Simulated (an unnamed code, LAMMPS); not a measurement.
# A frame of liquid 80P2O5-7Fe2O3-13Na2O (mol %) from 1500 K, run at 300 K (95 atoms) in motion, part 2 of 3

Wanted: a short trajectory of a frame of liquid 80P2O5-7Fe2O3-13Na2O (mol %) from 1500 K, run at 300 K (95 atoms) with its pair distributions.

unnamed code; Kohn-Sham DFT, PBE, PAW (set soft_2), plane waves.

The cell: 24 P, 2 Fe, 4 Na and 65 O. The starting topology of bonds comes from the classical model. The cell was made at 1500 K but the dynamics is set to 300 K: the trajectory isn't one at 1500 K. Without a Hubbard term or exact exchange, open shells on Fe are likely too delocalised. Sampling is at Γ alone, for a cell whose shortest periodic width is 11 Å.

So far. Step 3 (Dynamics started at 300 K): Mean square displacement from the first frame to the last: P 0.058 Å², Fe 0.020 Å², Na 0.19 Å², O 0.077 Å².

In doubt: warnings of the run leave room for a lower electronic state (step 3), so energies may not be the lowest and differences between runs may mislead.

**3. Dynamics started at 300 K (continued)**

Mean square displacement against time lag:

```
time lag (fs)  Fe (Å²)  Na (Å²)   O (Å²)   P (Å²)
         1.00   2.3e-5   1.3e-4   1.3e-4   8.9e-5
         2.00   9.2e-5   5.3e-4   5.1e-4   3.6e-4
         3.00   2.0e-4  0.00121  0.00115   8.1e-4
         4.00   3.6e-4  0.00216  0.00204  0.00144
         5.00   5.6e-4  0.00338  0.00317  0.00225
         6.00   7.9e-4  0.00489  0.00452  0.00322
         7.00  0.00106  0.00667  0.00607  0.00435
         8.00  0.00137  0.00874  0.00781  0.00563
         9.00  0.00171   0.0111  0.00971  0.00702
        10.00  0.00209   0.0137   0.0118  0.00853
        11.00  0.00249   0.0166   0.0139   0.0101
        12.00  0.00292   0.0198   0.0162   0.0118
        13.00  0.00337   0.0233   0.0185   0.0135
        14.00  0.00385   0.0270   0.0209   0.0153
        15.00  0.00436   0.0310   0.0234   0.0171
        16.00  0.00488   0.0353   0.0259   0.0189
        17.00  0.00543   0.0398   0.0284   0.0208
        18.00  0.00599   0.0446   0.0309   0.0227
        19.00  0.00657   0.0496   0.0335   0.0246
        20.00  0.00717   0.0549   0.0360   0.0264
```

Over the second half of 40 fs the temperature averages 894 K with swings of 116 K r.m.s. The conserved energy stays within 0.71 meV/atom, peak to peak. From first frame to last Na has the largest mean square displacement, 0.19 Å² at the end; the farthest move is 0.57 Å. The mean temperature of 894 K lies well off the 300 K of the input, so the thermostat hasn't yet brought the run to equilibrium. The run spans 0.04 ps, too short for its means to be equilibrium values.

**4. Distances and neighbours late in the run**

The g(r) is a mean over the second half; what follows it is taken at the last frame.

Density 2.49 g/cm³, 13.93 Å³ an atom.

Mean of 22 frames. g(r), total and by pair (bins of 0.2 Å):

```
r (Å)  total   O-O   O-P  O-Na  O-Fe   P-P  P-Na
 1.30   0.02  0.00  0.07  0.00  0.00  0.00  0.00
 1.50   2.54  0.00  7.35  0.00  0.00  0.00  0.00
 1.70   1.63  0.00  4.73  0.00  0.00  0.00  0.00
 1.90   0.29  0.00  0.50  0.00  3.91  0.00  0.00
 2.10   0.18  0.02  0.07  0.84  3.30  0.00  0.00
 2.30   0.41  0.49  0.02  1.85  2.42  0.00  0.00
 2.50   1.38  2.71  0.04  1.40  0.59  0.00  0.00
 2.70   1.48  3.00  0.03  0.66  0.00  0.30  0.00
 2.90   0.73  0.99  0.32  0.83  0.00  1.06  0.83
 3.10   0.86  0.81  0.61  0.65  0.34  2.72  0.81
 3.30   0.80  0.73  0.72  0.52  0.44  1.57  0.61
 3.50   0.83  0.66  1.15  0.71  0.58  0.07  1.42
 3.70   0.99  0.63  1.50  0.66  1.71  0.41  2.60
 3.90   1.16  0.77  1.96  0.86  0.83  0.68  0.23
 4.10   1.33  0.90  1.92  1.00  1.61  1.42  0.90
 4.30   1.04  0.88  1.12  0.70  2.86  1.36  0.30
 4.50   1.01  1.08  0.74  1.31  1.45  1.46  1.29
 4.70   1.04  1.35  0.64  1.29  0.34  1.08  1.30
 4.90   1.10  1.42  0.69  1.14  0.59  1.44  0.60
 5.10   1.14  1.36  0.84  1.23  0.70  1.06  1.18
 5.30   0.87  0.83  0.88  0.85  0.76  0.91  1.30
```

Bonds by pair of elements; cutoffs follow the first minimum of g(r), held within bounds set by covalent radii, and pairs that aren't listed don't count as bonded:

```
pair A-B  cutoff (Å)  bonds  mean length (Å)  spread (Å)  shortest (Å)  B about A  A about B
     O-P        2.11     95             1.59       0.121          1.36       1.46       3.96
    O-Na        2.71     11             2.34       0.131          2.13      0.169       2.75
    O-Fe        2.63     11             2.11       0.163          1.92      0.169        5.5
```

The cutoff for O-Na falls short of the minimum of g(r), so counts run low and odd coordinations can be artefacts.

How many atoms have how many bonded neighbours:

```
element  mean   1   2  3   4  5  6
     Fe   5.5   0   0  0   0  1  1
     Na  2.75   0   1  3   0  0  0
      O   1.8  17  44  4   0  0  0
      P  3.96   0   0  1  23  0  0
```

Bond angles (no mean is given where the spread exceeds 20°):

```
 angle  count  mean (°)  spread (°)
 O-P-O    141       109        10.6
 P-O-P     30       144        15.7
O-Fe-O     25         -           -
Na-O-P     11         -           -
Fe-O-P     11         -           -
```

Oxygen atoms by the number of network formers (Si, P, Ge, B, Al, As, Ga) bound to them:

```
network formers bound to O  O atoms  per cent
                         0        0         0
                         1       35      53.8
                         2       30      46.2
```

Network units: each former by its oxygen neighbours and how many of them bridge to another former:

```
former  O neighbours  bridging O  atoms
     P             3           1      1
     P             4           1      1
     P             4           2     10
     P             4           3     10
     P             4           4      2
```

Bond length by coordination (bonds to H left out):

```
element  coordination  atoms  mean bond length (Å)
     Fe             5      1                  2.06
     Fe             6      1                  2.15
     Na             2      1                  2.19
     Na             3      3                  2.38
      O             1     17                  1.45
      O             2     44                  1.71
      O             3      4                  2.10
      P             3      1                  1.50
      P             4     23                  1.59
```

Rings of the network by King's shortest-path rule, up to 12 atoms, one path for each pair of neighbours; H, halogens, alkali and alkaline-earth atoms are left out, and the last column divides by all other atoms, bonded or not:

```
ring size (atoms)  rings  per network atom
                4      1             0.011
                8      1             0.011
               10      5             0.055
               12      5             0.055
```

For some of the pairs, g(r) has its first main peak near 2.6 Å (O-O), 1.6 Å (O-P), 2.3 Å (O-Na), 2.0 Å (O-Fe) and 3.1 Å (P-P). The O-P-O angle averages 109° with a spread of 11°. Counting bonds to P alone, not to Fe, 46 % of the oxygens join two of these atoms and 54 % one. Rings of 10 and 12 atoms are the most common (42 % each of those counted); sizes run from 4 to 12, where the search stops.

**5. Single point at the last frame**

The last frame is solved again with fuller output, to read the electronic structure of a thermally displaced geometry.

Input file input.yaml:

```yaml
crystal:
  lattice:
    - [10.9792, 0.0, 0.0]
    - [0.0, 10.9792, 0.0]
    - [0.0, 0.0, 10.9792]
  atoms:
    - { symbol: P, position: [0.77503, 0.31235, 0.31392] }
    - { symbol: P, position: [0.68338, 0.90928, 0.8326] }
    - { symbol: P, position: [0.96943, 0.50675, 0.01589] }
    - { symbol: P, position: [0.3742, 0.19547, 0.47136] }
    - { symbol: P, position: [0.35952, 0.81278, 0.24482] }
    - { symbol: P, position: [0.84547, 0.79418, 0.22218] }
    - { symbol: P, position: [0.09153, 0.28015, 0.91354] }
    - { symbol: P, position: [0.70598, 0.54344, 0.59799] }
    - { symbol: P, position: [0.19797, 0.61663, 0.68664] }
    - { symbol: P, position: [0.1355, 0.24269, 0.62123] }
    - { symbol: P, position: [0.77354, 0.35607, 0.74719] }
    - { symbol: P, position: [0.36455, 0.43592, 0.30624] }
    - { symbol: P, position: [0.85708, 0.83793, 0.66968] }
    - { symbol: P, position: [0.60859, 0.9155, 0.35365] }
    - { symbol: P, position: [0.29552, 0.82558, 0.53225] }
    - { symbol: P, position: [0.0535, 0.99998, 0.51629] }
    - { symbol: P, position: [0.64513, 0.21227, 0.55154] }
    - { symbol: P, position: [0.03266, 0.673, 0.36417] }
    - { symbol: P, position: [0.04159, 0.37683, 0.3814] }
    - { symbol: P, position: [0.38883, 0.6049, 0.88742] }
    - { symbol: P, position: [0.07307, 0.85082, 0.82727] }
    - { symbol: P, position: [0.41221, 0.96972, 0.76037] }
    - { symbol: P, position: [0.3432, 0.36778, 0.04457] }
    - { symbol: P, position: [0.61467, 0.53189, 0.22214] }
    - { symbol: Fe, position: [0.70364, 0.63963, 0.97977], spin: 5.0 }
    - { symbol: Fe, position: [0.18632, 0.70873, 0.08805], spin: 5.0 }
    - { symbol: Na, position: [0.64074, 0.2577, 0.03664] }
    - { symbol: Na, position: [0.79742, 0.02324, 0.10056] }
    - { symbol: Na, position: [0.07065, 0.04439, 0.21248] }
    - { symbol: Na, position: [0.24385, 0.99344, 0.97676] }
    - { symbol: O, position: [0.94655, 0.4471, 0.12915] }
    - { symbol: O, position: [0.99952, 0.3867, 0.89992] }
    - { symbol: O, position: [0.21735, 0.30994, 0.98467] }
    - { symbol: O, position: [0.88366, 0.30758, 0.68816] }
    - { symbol: O, position: [0.67553, 0.28233, 0.41881] }
    - { symbol: O, position: [0.29471, 0.42896, 0.16919] }
    - { symbol: O, position: [0.78735, 0.52008, 0.48946] }
    - { symbol: O, position: [0.03221, 0.71147, 0.48591] }
    - { symbol: O, position: [0.08288, 0.84394, 0.96777] }
    - { symbol: O, position: [0.02079, 0.51084, 0.37825] }
    - { symbol: O, position: [0.08655, 0.10871, 0.61233] }
    - { symbol: O, position: [0.82161, 0.73391, 0.6083] }
    - { symbol: O, position: [0.37414, 0.45777, 0.93497] }
    - { symbol: O, position: [0.18027, 0.91829, 0.52378] }
    - { symbol: O, position: [0.55648, 0.91731, 0.76395] }
    - { symbol: O, position: [0.78322, 0.2207, 0.21295] }
    - { symbol: O, position: [0.7543, 0.50209, 0.72477] }
    - { symbol: O, position: [0.35228, 0.67747, 0.21059] }
    - { symbol: O, position: [0.38319, 0.88487, 0.622] }
    - { symbol: O, position: [0.11888, 0.30854, 0.29748] }
    - { symbol: O, position: [0.35606, 0.8812, 0.84905] }
    - { symbol: O, position: [0.64766, 0.32712, 0.64267] }
    - { symbol: O, position: [0.80704, 0.72826, 0.1023] }
    - { symbol: O, position: [0.08408, 0.5822, 0.01611] }
    - { symbol: O, position: [0.71949, 0.78013, 0.87079] }
    - { symbol: O, position: [0.11823, 0.69664, 0.26417] }
    - { symbol: O, position: [0.30327, 0.52451, 0.38919] }
    - { symbol: O, position: [0.88528, 0.699, 0.31601] }
    - { symbol: O, position: [0.90106, 0.3153, 0.38573] }
    - { symbol: O, position: [0.48692, 0.86409, 0.22677] }
    - { symbol: O, position: [0.70229, 0.32028, 0.86132] }
    - { symbol: O, position: [0.27065, 0.88934, 0.17592] }
    - { symbol: O, position: [0.38352, 0.09523, 0.72187] }
    - { symbol: O, position: [0.50598, 0.43411, 0.25532] }
    - { symbol: O, position: [0.42677, 0.26431, 0.05494] }
    - { symbol: O, position: [0.61909, 0.63311, 0.30243] }
    - { symbol: O, position: [0.60708, 0.51436, 0.08155] }
    - { symbol: O, position: [0.73408, 0.43392, 0.25866] }
    - { symbol: O, position: [0.49199, 0.23499, 0.53843] }
    - { symbol: O, position: [0.93642, 0.89149, 0.18711] }
    - { symbol: O, position: [0.33239, 0.59466, 0.75404] }
    - { symbol: O, position: [0.09279, 0.97223, 0.77828] }
    - { symbol: O, position: [0.7746, 0.94483, 0.71776] }
    - { symbol: O, position: [0.69944, 0.09569, 0.56467] }
    - { symbol: O, position: [0.04432, 0.15721, 0.95636] }
    - { symbol: O, position: [0.06052, 0.34302, 0.53236] }
    - { symbol: O, position: [0.1546, 0.2806, 0.74597] }
    - { symbol: O, position: [0.59891, 0.61621, 0.60553] }
    [... 11 atom lines left out ...]
    - { symbol: O, position: [0.11421, 0.52812, 0.66655] }
    - { symbol: O, position: [0.61136, 0.04118, 0.31446] }
    - { symbol: O, position: [0.57213, 0.84221, 0.46075] }
    - { symbol: O, position: [0.94796, 0.92852, 0.57513] }
    - { symbol: O, position: [0.72857, 0.86186, 0.27905] }
    - { symbol: O, position: [0.24824, 0.69134, 0.56412] }
magnetization:
  spin_polarized: true
kpoints:
  mp_grid: { grid: [1, 1, 1] }
hamiltonian:
  xc: pbe
scf:
  occupations: { method: fermi_dirac, width: 0.025 }
output:
  forces: true
  stress: true
  populations: true
  dos:
    method: { smearing: { sigma: 0.1 } }
    de: 0.1
    projected: { site_lists: { Fe: [Fe], Na: [Na], O: [O], P: [P] } }
  eigenvalues: true
  write_density: true
  write_potential: true
  volumetric_format: npy
```

On the command line:

```sh
dft run input.yaml --threads 4 --pin off --max-ram 8192MiB --backend cpu --events-out ev --progress --plain --runs-dir out
```

Numbers of over 12 decimals in the logs are rounded to 6 here.

Output:

```text
[...]
Crystal: 95 atoms, lattice volume = 1323.464 Å³
Basis set: ecut = 420 eV, 25725 PW (Γ), exchange–correlation on 150×150×150 points (8 copies of the dense FFT grid, shifted against one another)
Bands: 389, of which v1, the nominal top of the filled ones, is band 289 counted from 1 (288 counted from 0)
Symmetry: 1 space group operations
[...]
k-points: 1
[...]
Starting moments: Σ|m| = 10 μB on 2 of 95 sites
[...]
SCF iter   1: F=—  HF=-70027.582965 eV  |F-HF|=—  |Δ(HF+E_count)|=         —  Δρ=1.68e-1 (↑5.88e-2 ↓1.68e-1)  dr2=8.53e2  dr2_m=6.49e1  M=0.060 μB ∫|m|=0.798 μB  β_m=0.30  ethr=3.10e-3  ⟨swp⟩=6.0  Hψ=3419  notcnv=0  defer=160
[...]
SCF iter   7: F=—  HF=-69934.433474 eV  |F-HF|=—  |Δ(HF+E_count)|=   8.40e-1  Δρ=8.65e-3 (↑8.52e-3 ↓8.65e-3)  dr2=6.14e0  dr2_m=9.63e-3  M=10.000 μB ∫|m|=10.084 μB  β_m=0.30  ethr=2.31e-3  ⟨swp⟩=3.0  Hψ=1055  notcnv=0  defer=184
[...]
spin-set hold released at iteration 7 (site moments contracting): the magnetisation degrees of freedom join the quasi-Newton model from the next iteration; the mixer history was flushed
SCF iter   8: F=—  HF=-69933.846668 eV  |F-HF|=—  |Δ(HF+E_count)|=   5.87e-1  Δρ=7.63e-3 (↑3.84e-3 ↓7.63e-3)  dr2=1.05e0  dr2_m=2.46e-1  M=10.000 μB ∫|m|=10.063 μB  β_m=0.32  ethr=1.06e-3  ⟨swp⟩=3.5  Hψ=1355  notcnv=0  defer=184
[...]
SCF iter  21: F=-69933.827435 eV  HF=-69933.827435 eV  |F-HF|=1.96e-8  |Δ(HF+E_count)|=   4.63e-9  Δρ=1.23e-6 (↑5.31e-7 ↓1.23e-6)  dr2=3.23e-8  dr2_m=4.92e-9  M=10.000 μB ∫|m|=10.119 μB  ethr=1.73e-11  ⟨swp⟩=24.5  Hψ=8264  notcnv=0
SCF 1 converged in 21 iterations: F = -69933.827435 eV  dr2 = 3.23e-8
[...]
SCF converged after 21 iterations
Magnetization: 9.9998 μB (293.9999 up, 284.0001 down)
Absolute magnetization: 10.1200 μB (∫|ρ↑−ρ↓|, with the PAW one-centre terms)
[...]
Per-site moments (μB) at R_I (Å): [(1.4550507244996716e-5, 0.618687), (0.00308469, 0.608555), (0.0055889, 0.588924), (6.606792021521112e-6, 0.587792), (-0.000257077, 0.616108), [...]
Free energy (F): -69933.827435 eV
[...]
Internal energy: -69933.827313 eV  (E = F + TS)
E sigma→0 (E₀):  -69933.827374 eV
Entropy (-TS):   -0.000122 eV (-0.001 meV/atom)
Fermi energy:    3.135221 eV
[...]
--- Forces (eV/Å), atoms counted from 1 ---
  atom   1  P      0.13680143    -1.59595183     0.06905493
  atom   2  P     -0.64133845     1.21752137    -1.02161260
  atom   3  P     -1.08954065     0.86874151    -2.76673081
  atom   4  P     -0.64514789     4.93802655    -0.40708918
  atom   5  P      1.99222465    -1.94964472     0.79410602
  atom   6  P     -1.74900283     1.44445928    -1.83489746
  atom   7  P     -0.17575779    -0.93046684     0.65968692
  atom   8  P      3.23046533     0.20504607    -4.08805514
  atom   9  P      6.85582271    10.78853092     3.38710394
  atom  10  P      0.44345673     1.04695864    -6.97712149
  atom  11  P     -3.15930418    -1.41677359     0.78057551
  atom  12  P      0.79941927    -0.02070833     0.30511365
  atom  13  P      3.94665650     5.19495189     2.48019398
  atom  14  P     -0.65035990    -3.00394977    -1.19787334
[...]
atom  94  O      0.77099049    -0.65642093    -0.29540576
  atom  95  O      0.36018920     0.02076994     1.43003930
  max |Σ_I F_I| component: 1.36e-4 eV/Å
--- Stress (GPa, compression-positive) ---
       -2.221407       2.122925       0.442878
        2.122924       0.498436       1.285556
        0.442877       1.285556      -1.261487
  P = ⅓ Tr σ = -0.9948 GPa (-9.948 kbar)
--- Band table (eV) ---
[...]
--- Löwdin populations: 95 sites ---
  site symbol       q [e]    m [muB]
     0      P      2.7947    -0.0000
     1      P      2.8411     0.0039
     2      P      2.8628     0.0041
[...]
94      O      6.6679     0.0006
  spilling = 0.016126 (of n_electrons = 578.000000)
```

The job ended after 79 s (4 threads of Arm Neoverse V2, shared host; peak memory 2.9 GiB).

The program notes that the stability of the SCF solution was not settled.

Numbers from this run:

```yaml
free_energy: -69933.8274 eV
free_energy_per_atom: -736.1456 eV/atom
scf_cycles: 21
pressure: -0.9948 GPa
r_m_s_force_component: 1.771 eV/Å
longest_force: 13.22 eV/Å
fermi_energy: 3.135 eV
spacing_of_highest_filled_and_lowest_empty_level: 0.4337 eV
total_moment: 10 μB
absolute_moment: 10.12 μB
spilling_of_the_projection: 0.01613
```

Length of the force by element:

```
element  coordination  atoms  mean length of the force (eV/Å)  spread  least   most
     Fe           all      2                            0.636   0.396  0.239   1.03
     Na           all      4                            0.273   0.120  0.156  0.470
      O           all     65                             1.94    1.31  0.446   8.20
      P           all     24                             3.89    2.69  0.856   13.2
```

Löwdin charges by element (they lack the spilled electrons, 0.098 e an atom on average):

```
element  coordination  atoms  mean charge (e)  spread   least    most
     Fe           all      2             1.58  0.0108    1.56    1.59
     Na           all      4            0.807  0.0057   0.801   0.813
      O           all     65           -0.745  0.0525  -0.885  -0.662
      P           all     24             2.14   0.052    2.05    2.23
```

Magnetic moments by element:

```
element  coordination  atoms  mean moment (μB)  spread    least    most
     Fe           all      2              3.70  0.0231     3.68    3.73
     Na           all      4                 0  1.0e-4  -1.0e-4  1.0e-4
      O           all     65            0.0196  0.0385        0   0.154
      P           all     24             0.001  0.0018  -3.0e-4  0.0066
```

States in the cell by windows of 1 eV, zero at the Fermi level; the larger projections on atomic orbitals stand beside the total:

```
from (eV)  to (eV)  total up  total down   O p  P p  O s  Fe d
      -10       -9       7.5         7.5   9.6  3.1  1.0   0.1
       -9       -8       6.6         5.8   8.3  3.0  0.4   0.1
       -8       -7       6.3         6.1   8.2  1.7  1.2   0.6
       -7       -6      15.4        14.6  21.0  3.4  3.3   0.8
       -6       -5      24.1        23.7  35.8  4.4  4.2   1.5
       -5       -4      30.5        26.0  44.4  3.5  3.0   3.7
       -4       -3      29.8        30.6  52.2  2.5  1.9   2.1
       -3       -2      34.4        32.4  60.0  2.4  1.1   1.5
       -2       -1      27.7        26.1  49.6  1.3  0.4   1.3
       -1        0       7.8         7.5  14.5  0.2  0.0   0.2
        0        1       0.0         7.5   1.2  0.1  0.1   6.0
        1        2       0.4         2.7   0.6  0.1  0.2   1.8
        2        3       0.7         0.8   0.4  0.2  0.2   0.0
        3        4       2.6         2.6   1.1  0.6  0.8   0.0
        4        5       7.6         6.9   3.2  3.1  1.7   0.0
```

Between -26 and -10 eV lie 184 more states.

The stored curve holds about 554 of the 578 electrons; the rest, give or take the few that broadening carries across the Fermi level, lie in deeper levels below its range.

(Continued in part 3 of 3.)

[Logs are printed without paths, hosts, clocks, repeated set-up lines and the standing remarks that a program may print on its own settings, such as how far it seeks lower states.]

[Hosts, paths, dates, database ids (printed as entryN), source tags and the programs' standing remarks are cut or masked in the printed files.]
